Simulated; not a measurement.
# Current across vacuum gaps: Pd(111) / 4.75 Å vacuum / Pd(111) and others, part 2 of 2

Aim: how fast does the conductance fall with the vacuum gap, starting from Pd(111) / 4.75 Å vacuum / Pd(111)?

unnamed code; plane-wave DFT, LDA, PAW files; density and current solved under bias between two reservoirs (Landauer), atoms on ideal sites; PAW set soft_1.

So far, I/V at the lowest positive bias, per cell (G₀): step 2 (the sweep at 4.75 Å) 0.0742.

### 3. Gap of 6.5 Å, plane to plane (continued)

Cell area 6.552 Å². Table of current through one cell, I by bias:

| bias (V) | current through one cell, I (nA) |
| --- | --- |
| 0.000 | 0 |
| 0.600 | 99.1 |

I/V at 0.6 V is 0.002132 G0 per cell, against 0.07416 at 4.75 Å.

### 4. The sweep at 3.25 Å, gap 3.25 A, plane to plane

The electrodes are moved to 3.25 Å; the physical settings stay.

The cell differs from the one that the last finished run ended in (c 65.416 → 62.166 Å).

The input, input.yaml:

```yaml
crystal:
  lattice:
    - [2.7505039575, 0.0, 0.0]
    - [-1.3752519787, 2.3820063004, 0.0]
    - [0.0, 0.0, 62.1655415419]
  atoms:
    - { symbol: Pd, position: [0.0, 0.0, 0.1126025741] }
    - { symbol: Pd, position: [0.3333333333, 0.6666666667, 0.1487283284] }
    - { symbol: Pd, position: [0.6666666667, 0.3333333333, 0.1848540827] }
    - { symbol: Pd, position: [0.0, 0.0, 0.2209798369] }
    - { symbol: Pd, position: [0.3333333333, 0.6666666667, 0.2571055912] }
    - { symbol: Pd, position: [0.6666666667, 0.3333333333, 0.2932313454] }
    - { symbol: Pd, position: [0.0, 0.0, 0.3293570997] }
    - { symbol: Pd, position: [0.3333333333, 0.6666666667, 0.3654828539] }
    - { symbol: Pd, position: [0.6666666667, 0.3333333333, 0.4016086082] }
    - { symbol: Pd, position: [0.0, 0.0, 0.4377343625] }
    - { symbol: Pd, position: [0.3333333333, 0.6666666667, 0.4738601167] }
    - { symbol: Pd, position: [0.0, 0.0, 0.5261398833] }
    - { symbol: Pd, position: [0.3333333333, 0.6666666667, 0.5622656375] }
    - { symbol: Pd, position: [0.6666666667, 0.3333333333, 0.5983913918] }
    - { symbol: Pd, position: [0.0, 0.0, 0.6345171461] }
    - { symbol: Pd, position: [0.3333333333, 0.6666666667, 0.6706429003] }
    - { symbol: Pd, position: [0.6666666667, 0.3333333333, 0.7067686546] }
    - { symbol: Pd, position: [0.0, 0.0, 0.7428944088] }
    - { symbol: Pd, position: [0.3333333333, 0.6666666667, 0.7790201631] }
    - { symbol: Pd, position: [0.6666666667, 0.3333333333, 0.8151459173] }
    - { symbol: Pd, position: [0.0, 0.0, 0.8512716716] }
    - { symbol: Pd, position: [0.3333333333, 0.6666666667, 0.8873974259] }
kpoints:
  mp_grid: { grid: [8, 8, 1] }
hamiltonian:
  xc: lda
  pseudopotentials: { kind: paw, paw: { folder: soft_1 }, xc_functional: pbe }
scf:
  occupations: { method: fermi_dirac, width: 0.1 }
  max_iter: 80
output:
  current_voltage:
    leads: [[4, 5], [15, 16]]
    bias: [0.6]
    kmesh: [24, 24]
    de: 0.036
    electrode_ends: [10, 11]
  write_potential: true
  write_density: true
  volumetric_format: npy
```

The run is started by

```
dft run input.yaml --threads 4 --pin off --max-ram 15360MiB --backend cpu --events-out ev --progress --plain --runs-dir out
```

Numbers of over 12 decimals in the logs are rounded to 6 here.

The log of the run:

```text
[...]
Crystal: 22 atoms, lattice volume = 407.291 Å³
Basis set: ecut = 420 eV, 7977 PW (Γ)
Bands: 238, of which v1, the nominal top of the filled ones, is band 198 counted from 1 (197 counted from 0)
Symmetry: 12 space group operations
[...]
k-points: 10 of 64
[...]
k-point 2: bands = [... 194 lower, 13.4562, 13.4660, 13.5788, 13.5916, 13.5951, 13.7843, 13.8003, 13.8355, ... 36 higher]
  k-point 9: bands = [... 194 lower, 14.1907, 14.1916, 14.2006, 14.2079, 19.0155, 19.0164, 19.0622, 19.0671, ... 36 higher]
--- Current–voltage curve ---
[...]
electrodes : end at 29.46 and 32.71 Å
  density    : 278 bands, filled at a thermal energy of 1.000e-1 eV; current at 300 K
[...]
At 0 V the conductance is 3.7663e-5 S, 5.7486e14 S/m².
[key lines of the parts left out:]
SCF converged after 14 iterations
Free energy (F): -150579.470956 eV
Fermi energy:    14.251274 eV
```

It took 6.6 min on 4 threads of Arm Neoverse V1, shared host; peak memory 3.2 GiB.

This step gave:

```
free energy                               : -150579.4710 eV
energy at zero smearing                   : -150578.7692 eV
Fermi energy                              : 14.25 eV
conductance at 0 V                        : 5.75e14 S/m²
conductance at 0 V per cell               : 0.4861 G₀
current at 0.6 V                          : 2.08e-5 A
voltage drop at 0.6 V                     : 0.4997 V
I/V at the lowest positive bias, per cell : 0.4469 G₀
```

Cell area 6.552 Å². The current through one cell, I by bias:

| bias (V) | current through one cell, I (μA) |
| --- | --- |
| 0.000 | 0 |
| 0.600 | 20.8 |

I/V at 0.6 V is 0.4469 G0 per cell, against 0.002132 at 6.5 Å.

By hand for the two widest gaps: β = ln(0.0742/0.00213) / (6.5 − 4.75) Å = 2.03 Å⁻¹, and ħ²β²/8m = 0.9525 eV Å² × β² = 3.92 eV.

### 5. The ladder

Times are for 4 threads of Arm Neoverse V1, shared host. The runs compared:

| no. | gap (A, plane to plane) | I/V at the lowest positive bias, per cell (G₀) | current at 0.6 V (A) | time | memory (GiB) |
| --- | --- | --- | --- | --- | --- |
| 1 | 3.25 | 0.4469 | 2.08e-5 | 6.6 min | 3.2 |
| 2 | 4.75 | 0.07416 | 3.45e-6 | 6.6 min | 3.6 |
| 3 | 6.5 | 0.002132 | 9.91e-8 | 6.8 min | 3.4 |

The runs together. Transmission per spin at 0 V, zone mean against energy, zero at the Fermi level:

| energy (eV) | 3.25 | 4.75 | 6.5 |
| --- | --- | --- | --- |
| -0.288 | 0.895 | 0.103 | 0.00309 |
| -0.252 | 0.880 | 0.107 | 0.00268 |
| -0.216 | 0.823 | 0.101 | 0.00247 |
| -0.180 | 0.797 | 0.0953 | 0.00230 |
| -0.144 | 0.770 | 0.0935 | 0.00223 |
| -0.108 | 0.746 | 0.0843 | 0.00203 |
| -0.072 | 0.652 | 0.0746 | 0.00180 |
| -0.036 | 0.549 | 0.0679 | 0.00173 |
| 0.000 | 0.470 | 0.0653 | 0.00173 |
| 0.036 | 0.410 | 0.0639 | 0.00174 |
| 0.072 | 0.385 | 0.0635 | 0.00176 |
| 0.108 | 0.385 | 0.0641 | 0.00180 |
| 0.144 | 0.366 | 0.0641 | 0.00184 |
| 0.180 | 0.372 | 0.0649 | 0.00189 |
| 0.216 | 0.376 | 0.0657 | 0.00194 |
| 0.252 | 0.379 | 0.0666 | 0.00200 |
| 0.288 | 0.394 | 0.0682 | 0.00207 |

### 6. Summary of results

- I/V at 0.6 V, gap 3.25 Å: 0.4469 G0 per cell
- I/V at 0.6 V, gap 4.75 Å: 0.07416 G0 per cell
- I/V at 0.6 V, gap 6.5 Å: 0.002132 G0 per cell
- decay constant β over all gaps: 1.66 Å⁻¹
- decay constant β between the two widest gaps: 2.03 Å⁻¹
- apparent barrier ħ²β²/8m from the widest gaps: 3.92 eV

**Reading.** Between the two widest gaps the current (at 0.6 V) falls by a factor of 7.6 per ångström (β = 2.0 Å⁻¹), an apparent barrier of 3.9 eV. The gaps are counted from plane to plane of nuclei. Over all gaps β is 1.7 Å⁻¹, lower, since the current saturates towards contact (0.45 G0 per cell at 3.25 Å). An apparent barrier under the work function is expected while the two surface potentials overlap. At 0.6 V the share of the bias that falls between the cuts in the two leads rises from 83 % at 3.25 Å to 99.9 % at 6.5 Å. On every other k-point the current at 6.5 Å differs by up to 5.0 % (at 0.6 V), a sign, though no proof, that the mesh serves.

[Logs are printed without paths, hosts, clocks, repeated set-up lines and the standing remarks that a program may print on its own settings, such as how far it seeks lower states.]

[Hosts, paths, dates, database ids (printed as entryN), source tags and the programs' standing remarks are cut or masked in the printed files.]
